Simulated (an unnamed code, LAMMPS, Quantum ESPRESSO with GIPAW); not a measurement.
# What 17O, 29Si and 7Li NMR sees in a model silicate glass

The model is a silicate glass of 33 atoms, Si8Li6O19, relaxed by DFT.

| atom | surroundings | further | mean bond (Å) | bridge angle (°) |
| --- | --- | --- | --- | --- |
| Si1 | Q2 | next 2 Si | 1.644 | 145 |
| Si2 | Q4 | next 4 Si | 1.642 | 135 |
| Si3 | Q3 | next 3 Si | 1.643 | 140 |
| Si4 | Q4 | next 4 Si | 1.635 | 136 |
| Si5 | Q3 | next 3 Si | 1.637 | 144 |
| Si6 | Q3 | next 3 Si | 1.647 | 139 |
| Si7 | Q4 | next 4 Si | 1.629 | 147 |
| Si8 | Q3 | next 3 Si | 1.642 | 137 |
| Li9 | Li[4] | - | 2.011 | - |
| Li10 | Li[3] | - | 2.002 | - |
| Li11 | Li[4] | - | 1.941 | - |
| Li12 | Li[3] | - | 1.950 | - |
| Li13 | Li[3] | - | 1.967 | - |
| Li14 | Li[4] | - | 2.148 | - |
| O15 | bridging Si-O-Si | - | 1.627 | 163 |
| O16 | bridging Si-O-Si | - | 1.631 | 152 |
| O17 | bridging Si-O-Si | - | 1.636 | 140 |
| O18 | bridging Si-O-Si | near 1 Li | 1.667 | 131 |
| O19 | bridging Si-O-Si | near 1 Li | 1.659 | 137 |
| O20 | bridging Si-O-Si | - | 1.644 | 137 |
| O21 | bridging Si-O-Si | near 1 Li | 1.666 | 131 |
| O22 | bridging Si-O-Si | - | 1.641 | 133 |
| O23 | non-bridging Si-O | near 3 Li | 1.627 | - |
| O24 | bridging Si-O-Si | - | 1.646 | 149 |
| O25 | bridging Si-O-Si | near 1 Li | 1.647 | 142 |
| O26 | non-bridging Si-O | near 3 Li | 1.595 | - |
| O27 | non-bridging Si-O | near 2 Li | 1.578 | - |
| O28 | non-bridging Si-O | near 2 Li | 1.584 | - |
| O29 | non-bridging Si-O | near 3 Li | 1.599 | - |
| O30 | bridging Si-O-Si | - | 1.652 | 141 |
| O31 | bridging Si-O-Si | near 1 Li | 1.661 | 127 |
| O32 | bridging Si-O-Si | near 1 Li | 1.671 | 138 |
| O33 | non-bridging Si-O | near 2 Li | 1.595 | - |

Q: Estimate the NMR parameters of these atoms (PBE; GIPAW shieldings, PAW field gradients).

Shifts follow from reference lines fitted to measured solids with this functional and these files. 17O: δ = (263.5 − σ) / 1.182, zero at liquid water, fitted to 7 measured sites in Al2O3, Li2SO4·H2O, MgO, Na2Si2O5 and SiO2, with a scatter of 5.0 ppm (standard error over the points kept); 29Si: δ = (307.6 − σ) / 1.246, zero at TMS, fitted to 11 measured sites in Al2Si2O5(OH)4, Al2SiO5, BaSiO3, Li2Si2O5, LiAlSi2O6, Mg3Si4O10(OH)2, Na2Si2O5, SiO2 and SrLi2SiO4 and others, with a scatter of 1.4 ppm (standard error over the points kept); 7Li: δ = (88.02 − σ), zero at aqueous Li+, fitted to 7 measured sites in Li2CO3, Li2O, Li2S, Li2Si2O5, Li3PO4, LiF and SrLi2SiO4, with a scatter of 0.56 ppm (standard error over the points kept). Those crystals were relaxed in atoms and cell by the unnamed code on the PAW set used for this model (soft_1). The σ that goes into the lines is σ_iso plus the shape term of a spherical sample, 7.2 ppm here. The silicon line rests on four-coordinate oxides alone.

σ_iso holds no macroscopic shape term. C_Q is for 17O and 7Li.

| atom | σ_iso (ppm) | span (ppm) | δ_iso (ppm) | C_Q (MHz) | η_Q |
| --- | --- | --- | --- | --- | --- |
| Si1 | 408.7 | 130.1 | -87.0 | - | - |
| Si2 | 421.6 | 40.4 | -97.2 | - | - |
| Si3 | 415.2 | 98.0 | -92.1 | - | - |
| Si4 | 422.7 | 41.5 | -98.2 | - | - |
| Si5 | 418.6 | 132.9 | -94.9 | - | - |
| Si6 | 415.8 | 110.3 | -92.7 | - | - |
| Si7 | 435.3 | 54.6 | -108.3 | - | - |
| Si8 | 414.9 | 86.3 | -91.9 | - | - |
| Li9 | 81.35 | 14.6 | -0.54 | 0.350 | 0.22 |
| Li10 | 81.07 | 15.7 | -0.25 | -0.314 | 0.99 |
| Li11 | 80.70 | 7.9 | 0.11 | -0.161 | 0.22 |
| Li12 | 81.03 | 17.7 | -0.21 | 0.405 | 0.74 |
| Li13 | 81.03 | 19.1 | -0.22 | -0.374 | 0.98 |
| Li14 | 81.73 | 10.1 | -0.92 | -0.230 | 0.90 |
| O15 | 203.1 | 88.8 | 45.0 | -6.35 | 0.07 |
| O16 | 203.9 | 87.6 | 44.4 | -6.30 | 0.17 |
| O17 | 198.3 | 74.5 | 49.1 | -5.82 | 0.24 |
| O18 | 196.9 | 74.0 | 50.3 | -5.52 | 0.58 |
| O19 | 197.8 | 79.9 | 49.5 | -5.73 | 0.45 |
| O20 | 190.2 | 67.4 | 55.9 | -5.42 | 0.31 |
| O21 | 188.4 | 81.6 | 57.5 | -5.18 | 0.51 |
| O22 | 193.0 | 67.0 | 53.6 | -5.92 | 0.35 |
| O23 | 201.8 | 51.0 | 46.1 | -3.38 | 0.15 |
| O24 | 201.7 | 87.5 | 46.2 | -6.58 | 0.17 |
| O25 | 203.1 | 68.4 | 45.0 | -6.04 | 0.30 |
| O26 | 210.6 | 65.0 | 38.6 | -2.99 | 0.17 |
| O27 | 206.2 | 71.6 | 42.4 | -2.92 | 0.33 |
| O28 | 198.6 | 75.6 | 48.8 | -3.24 | 0.37 |
| O29 | 204.8 | 63.3 | 43.6 | -3.29 | 0.25 |
| O30 | 195.6 | 83.7 | 51.4 | -5.75 | 0.36 |
| O31 | 192.9 | 67.8 | 53.7 | -5.21 | 0.75 |
| O32 | 193.6 | 83.6 | 53.0 | -5.70 | 0.35 |
| O33 | 197.1 | 51.1 | 50.1 | -3.18 | 0.16 |

Non-bridging oxygens have smaller couplings than bridging ones (mean P_Q 3.2 against 6.0 MHz), as their bonds to the modifiers are more ionic. The mean 29Si shift falls with the number of bridging anions, by 6 to 8 ppm per bridge from Q2 to Q4, the order on which Qn assignments rest, though with so few atoms angles weigh in as well. The 7Li shift falls as the mean bond lengthens (correlation -0.93 over 6 atoms). Over the 13 sites of class bridging Si-O-Si, δ_iso falls with the mean bridging angle, by 0.34 ppm for each degree (correlation -0.77). The shares of structural units belong to this one small cell, cooled at 100 K/ps, and are not those of a real glass; strain and the lack of motion tend to raise C_Q of tetrahedral and modifier sites. In tests on four oxide crystals this set-up gave field gradients 4 to 9 % above those of a second PAW code at oxygen, and 6 % below at Al in corundum. The k mesh (2×2×2, shifted) is coarse and was not converged for this cell.

Wall times in the study that this comes from, which may hold more runs than are used here (PBE, Li6Si8O19, 33 atoms, k-mesh 2×2×2), on shared hosts:

| program | run | cutoff | hardware | wall time |
| --- | --- | --- | --- | --- |
| unnamed code | SCF and fields at the nuclei | 420 eV | 4 threads of Intel Xeon Platinum 8375C at 2.90GHz (Ice Lake) | 8.2 s |

Each time is that of one step. Some steps read the files of earlier runs, which need not all be listed here.

[Hosts, paths, dates, database ids (printed as entryN), source tags and the programs' standing remarks are cut or masked in the printed files.]

[Where a shifted k mesh is named, it is that of the shielding runs; field gradients and relaxations by the unnamed code can have run on the unshifted mesh.]

[This study's Quantum ESPRESSO runs used a patched development version (8.0dev).]
